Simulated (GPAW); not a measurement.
## TiSe2 (2H monolayer): changed settings of a GW run in GPAW

What do changed inputs do to GW on TiSe2 (2H monolayer)?

Main program and level: GPAW 26.7.0; LDA and many-body steps on it, plane waves.

### Step 1. The starting structure

The cell holds 3 atoms: 1 Ti and 2 Se. Its edges and angles: a = 3.392 Å, b = 3.392 Å, c = 14.600 Å, α = 90.0°, β = 90.0°, γ = 120.0°. Vacuum lies along c.

Structure file:

```xyz
3
Lattice="3.3924 0.0000 0.0000 -1.6962 2.9379 0.0000 0.0000 0.0000 14.6000" Properties=species:S:1:pos:R:3
Ti    0.0000    1.9586    7.3000
Se    1.6962    0.9793    8.9032
Se    1.6962    0.9793    5.6968
```

The structure was relaxed with LDA. The runs that relaxed it are not among those shown.

### Step 2. Base

This step: GPAW 26.7.0; G0W0 on LDA, plane waves, PAW.

G0W0 replaces the xc potential by the self-energy, built once from these orbitals. Only a window of levels is corrected, while the sums run over the empty bands that the input names.

The input, run.py:

```python
import json
import numpy as np
from gpaw.mpi import world
from gpaw.response.g0w0 import G0W0

gw = G0W0('full.gpw',
    filename='gw',
    kpts=[0, 12, 18],
    bands=(10, 14),
    ecut=24,
    nbands=38,
    truncation='2D',
    integrate_gamma='sphere',
    q0_correction=True,
    frequencies={'type': 'nonlinear', 'domega0': 0.15, 'omega2': 15.0},
    eta=0.1,
    nblocksmax=True)
gw.calculate()
res = {mode: {k: v for k, v in r.items() if k != 'sigma_eskwn'}
       for mode, r in gw.all_results.items()}

if world.rank == 0:
    with open('result.json', 'w') as f:
        json.dump(res, f, default=lambda x: x.tolist())
```

Run with:

```bash
mpirun -n 8 gpaw python run.py
```

Numbers of over 12 decimals in the logs are rounded to 6 here.

What it wrote:

```text
Using integrator: PointIntegrator
NonLinearFrequencyDescriptor(from 0.000 to 75.270 eV, 164 points)
Nonperiodic BCs:  [False False  True]
Using integrator: PointIntegrator
NonLinearFrequencyDescriptor(from 0.000 to 75.270 eV, 164 points)
Nonperiodic BCs:  [False False  True]
Applying analytical 2D correction to W:
    Evaluating Gamma point contribution to W on a 15x15x1 grid
  ___  _ _ _
 |   || | | |
 | | || | | |
 |__ ||_____|
 |___|

BZ k-points: Symmetries present (total): 12

  [... matrices ...]
144 k-points: 12 x 12 x 1 Monkhorst-Pack grid + [1/24,1/24,0.000000]
19 k-points in the irreducible part of the Brillouin zone
       k-points in crystal coordinates                weights
   0:    -0.00000000   -0.00000000    0.00000000          1/144
   1:     0.08333333   -0.00000000    0.00000000          6/144
   2:     0.16666667   -0.08333333    0.00000000          6/144
   3:     0.16666667   -0.00000000    0.00000000          6/144
   4:     0.25000000   -0.08333333    0.00000000         12/144
   5:     0.25000000   -0.00000000    0.00000000          6/144
   6:     0.33333333   -0.16666667    0.00000000          6/144
   7:     0.33333333   -0.08333333    0.00000000         12/144
   8:     0.33333333   -0.00000000    0.00000000          6/144
   9:     0.33333333    0.33333333    0.00000000          2/144
          ...
  18:     0.50000000    0.50000000    0.00000000          3/144

Distributing spins, k-points and bands (1 x 3 x 4) over 2 processes
Number of blocks: 4

Quasi particle states:
k-points (IBZ indices): [0, 12, 18]
Band range: (10, 14)
  [... matrices ...]
Computational parameters:
Plane wave cut-off: 24 eV
Number of bands: 38
Coulomb cutoff: 2D
Broadening: 0.1 eV

fxc modes: GW
Kernel: RPA
Using full-frequency real axis integration
Summing all q:

Calculating screened Coulomb potential
2D Coulomb truncation
NonLinearFrequencyDescriptor(from 0.000 to 75.270 eV, 164 points)
Removing empty qpoint cache files...

Calculating chi0 body with:
    Ground state adapter containing:
    Number of spins: 1
    Number of kpoints: 144
    Number of irreducible kpoints: 19
    Number of completely occupied states: 12
    Number of partially occupied states: 12
    Occupied states memory: 4.271484375 M / cpu

    Linear response parametrization:
    q_c: [-2.0816681711721685e-17, -2.0816681711721685e-17, 0.0]
    Number of frequency points: 164
    Planewave cutoff: 24.0
    Number of bands: 38
    Number of planewaves: 53
    Broadening (eta): 0.1
    comm.size: 8
    kncomm.size: 2
    blockcomm.size: 4

    Memory estimate of potentially large arrays:
        chi0_wGG: 1.757339 M / cpu
Integrating chi0 body.

Symmetries of q_c:
    Direct symmetries (Uq -> q): 12
    Indirect symmetries (TUq -> q): 12
In total 24 allowed symmetries.

  [... matrices ...]
19 groups of equivalent kpoints. 86.805556% reduction.

Integral kind: spectral function
Integrating chi0 head and wings.

Symmetries of q_c:
    Direct symmetries (Uq -> q): 12
    Indirect symmetries (TUq -> q): 12
In total 24 allowed symmetries.

  [... matrices ...]
19 groups of equivalent kpoints. 86.805556% reduction.

Integral kind: spectral function wings

Calculating chi0 body with:
    Ground state adapter containing:
    Number of spins: 1
    Number of kpoints: 144
    Number of irreducible kpoints: 19
    Number of completely occupied states: 12
    Number of partially occupied states: 12
[... the further q-points ...]

Results:
f:      Occupation numbers
eps:     KS-eigenvalues [eV]
vxc:     KS vxc [eV]
exx:     Exact exchange [eV]
sigma:   Self-energies [eV]
dsigma:  Self-energy derivatives
Z:       Renormalization factors
qp:      QP-energies [eV]

k-point 0 (0): (-0.000, -0.000, 0.000)                GW
band       f     eps     vxc     exx   sigma  dsigma       Z      qp
                                                                   GW
  10   1.000  -1.032 -18.802 -19.220   1.962  -0.507   0.664  -0.008
  11   1.000  -1.032 -18.802 -19.220   1.962  -0.507   0.664  -0.008
  12   0.000   0.247 -18.769 -11.126  -4.576  -0.702   0.588   2.049
  13   0.000   2.278 -19.453 -14.005  -2.776  -0.575   0.635   3.974

k-point 1 (12): (0.417, -0.000, 0.000)                GW
band       f     eps     vxc     exx   sigma  dsigma       Z      qp
                                                                   GW
  10   1.000  -1.648 -16.089 -18.063   2.749  -0.550   0.645  -1.149
  11   1.000  -1.358 -16.341 -17.502   2.057  -0.475   0.678  -0.750
[...]
k-point 2 (18): (0.500, 0.500, 0.000)                GW
band       f     eps     vxc     exx   sigma  dsigma       Z      qp
                                                                   GW
[...]
11   1.000  -1.322 -16.151 -17.440   2.123  -0.468   0.681  -0.754
  12   0.000  -0.642 -16.579 -10.932  -3.179  -0.521   0.657   0.980
  13   0.000   1.353 -22.251 -13.605  -5.070  -0.581   0.633   3.616
```

The job ended after 79 s (8 MPI ranks of Arm Neoverse V1, shared host; peak memory 3.7 GiB).

Numbers from this step:

| Property | Result |
| --- | --- |
| G0W0 gap on the points computed | 0.9883 eV |
| least direct G0W0 gap on the computed points | 1.734 eV |
| Z at the valence top | 0.6635 |
| Z at the conduction bottom | 0.6574 |
| starting gap on the mesh | 0.3633 eV |
| k of the valence top | 0, 0, 0 |
| k of the conduction bottom | 0.5, 0.5, 0 |

The gap on the mesh goes from 0.36 eV to 0.99 eV, a correction of +0.63 eV.

### Step 3. Unknown kernel

This step: G0W0 with a vertex from the B3LYP kernel on LDA, plane waves, PAW.

run.py, as its differences from that of step 2:

```diff
@@ -9,4 +9,4 @@
     bands=(10, 14),
-    ecut=24,
-    nbands=38,
+    ecut=32,
+    nbands=59,
     truncation='2D',
@@ -16,3 +16,4 @@
     eta=0.1,
-    nblocksmax=True)
+    nblocksmax=True,
+    xc='B3LYP')
 gw.calculate()
```

Run with:

```bash
mpirun -n 8 gpaw python run.py
```

What it wrote:

```text
Using integrator: PointIntegrator
NonLinearFrequencyDescriptor(from 0.000 to 84.506 eV, 170 points)
Nonperiodic BCs:  [False False  True]
Using integrator: PointIntegrator
NonLinearFrequencyDescriptor(from 0.000 to 84.506 eV, 170 points)
Nonperiodic BCs:  [False False  True]

--- the script ended with ---
AttributeError: 'XCFlags' object has no attribute 'xc'
```

Elapsed: 13 s, on 8 MPI ranks; peak memory 1.5 GiB.

The run stopped with an error after 13 s.

The program's words: AttributeError: 'XCFlags' object has no attribute 'xc'

The fault put into this input: unknown kernel.

### Step 4. Side by side

Times are wall times on 8 MPI ranks of Arm Neoverse V1, shared host, good to a factor of about two.

```tsv
run	mesh	bands	screening cutoff (eV)	DFT gap (eV)	gap on the mesh (eV)	direct (eV)	time
base	12×12×1	38	24	0.363	0.988	1.734	79 s
```

### Step 5. Results

| Item | Value |
| --- | --- |
| base | 0.988 eV |
| known limits | not at the basis limit; no spin-orbit coupling |

In words: Bands and cutoff are finite, so the gap is not at the basis limit. The miss can reach some tenths of an eV and take either sign; the mesh is an error of its own. These stock PAW sets were not made for GW; the filled d or f shell of Se lies in the frozen core, which bears on start and correction. In the G0W0 run levels were corrected at 3 k points alone, so a gap called «on the mesh» is the least over those, and an edge elsewhere would be missed. Mesh or cutoff lie under what a gap needs, so these runs test behaviour and cost; their gaps are not to be quoted. The many-body steps are scalar-relativistic: spin-orbit coupling is not in them.

[Paths, hosts, dates, memory and timing lines, banners, echoed tables and standing remarks are left out of the program output.]

[Logs are printed without paths, hosts, clocks, repeated set-up lines and the standing remarks that a program may print on its own settings, such as how far it seeks lower states.]

[Runs of the session that timed out or met a known fault of the program may be left out.]

[Hosts, paths, dates, database ids (printed as entryN), source tags and the programs' standing remarks are cut or masked in the printed files.]
